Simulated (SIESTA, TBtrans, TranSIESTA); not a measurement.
## Au chain with one bond drawn out by 2.0 Å: current against bias, fitted and tested on a withheld row

System: Au chain with one bond drawn out by 2.0 Å, 10 Au in the cell. Cell as run: a = 9.000, b = 9.000, c = 28.000 Å, angles 90.0, 90.0, 90.0°, 10 atoms.

Method: PBE, numerical atomic orbitals (DZP), PseudoDojo norm-conserving files converted to PSML; open system by non-equilibrium Green functions (SIESTA 5.4.2, TranSIESTA 5.4.2 and TBtrans 5.4.2). The geometry stands as built, unrelaxed; at zero bias the first case bears forces up to 0.66 eV/Å on atoms away from the electrode layers. Spin-orbit coupling is left out.

Current through one cell, both spins, from the zero-bias transmission.

The table, with one value held back:

```csv
bias (V),current (μA)
0,0.00
0.25,2.65
0.5,5.51
0.75,?
1,9.94
1.25,11.69
1.5,13.10
```

Fit the rows given and predict the current at bias = 0.75 V.

**Law.** With a transmission fixed at zero bias and a window split evenly, the current is odd in the bias: the first term is the conductance and the next ones follow the change of the transmission across the window. In symbols, I = c1 V + c3 V³ + c5 V⁵, with current in μA.

**Fit.** Least squares on 5 rows gives c1 = 11.1856, c3 = -1.3544 and c5 = 0.11722.

```csv
bias (V),computed,fit,computed − fit
0.25,2.65,2.775,-0.125
0.5,5.51,5.427,0.083
1,9.94,9.948,-0.008
1.25,11.69,11.694,-0.004
1.5,13.10,13.097,0.003
```

In this fit the linear term is a conductance of 0.144 G₀ (G₀ = 77.48 μS).

**Prediction.** At bias = 0.75 V the law predicts 7.846 μA. The computed value is 7.84 μA, within one unit of its last digit of the prediction. The row lies between fitted rows, so this is an interpolation. The miss is of the size of the rounding of the printed values.

Wall times in the study that this comes from, which may hold more runs than are used here (TBtrans, transmission, PBE, Au, 10 atoms, k-mesh 1×1×2, basis DZP, transverse mesh 1×1): 6 runs, 1.6 to 1.8 s each, on 4 MPI ranks of Arm Neoverse V1, shared host.

Each time is that of one step. Some steps read the files of earlier runs, which need not all be listed here.

[Logs are printed without paths, hosts, clocks, repeated set-up lines and the standing remarks that a program may print on its own settings, such as how far it seeks lower states.]

[Hosts, paths, dates, database ids (printed as entryN), source tags and the programs' standing remarks are cut or masked in the printed files.]
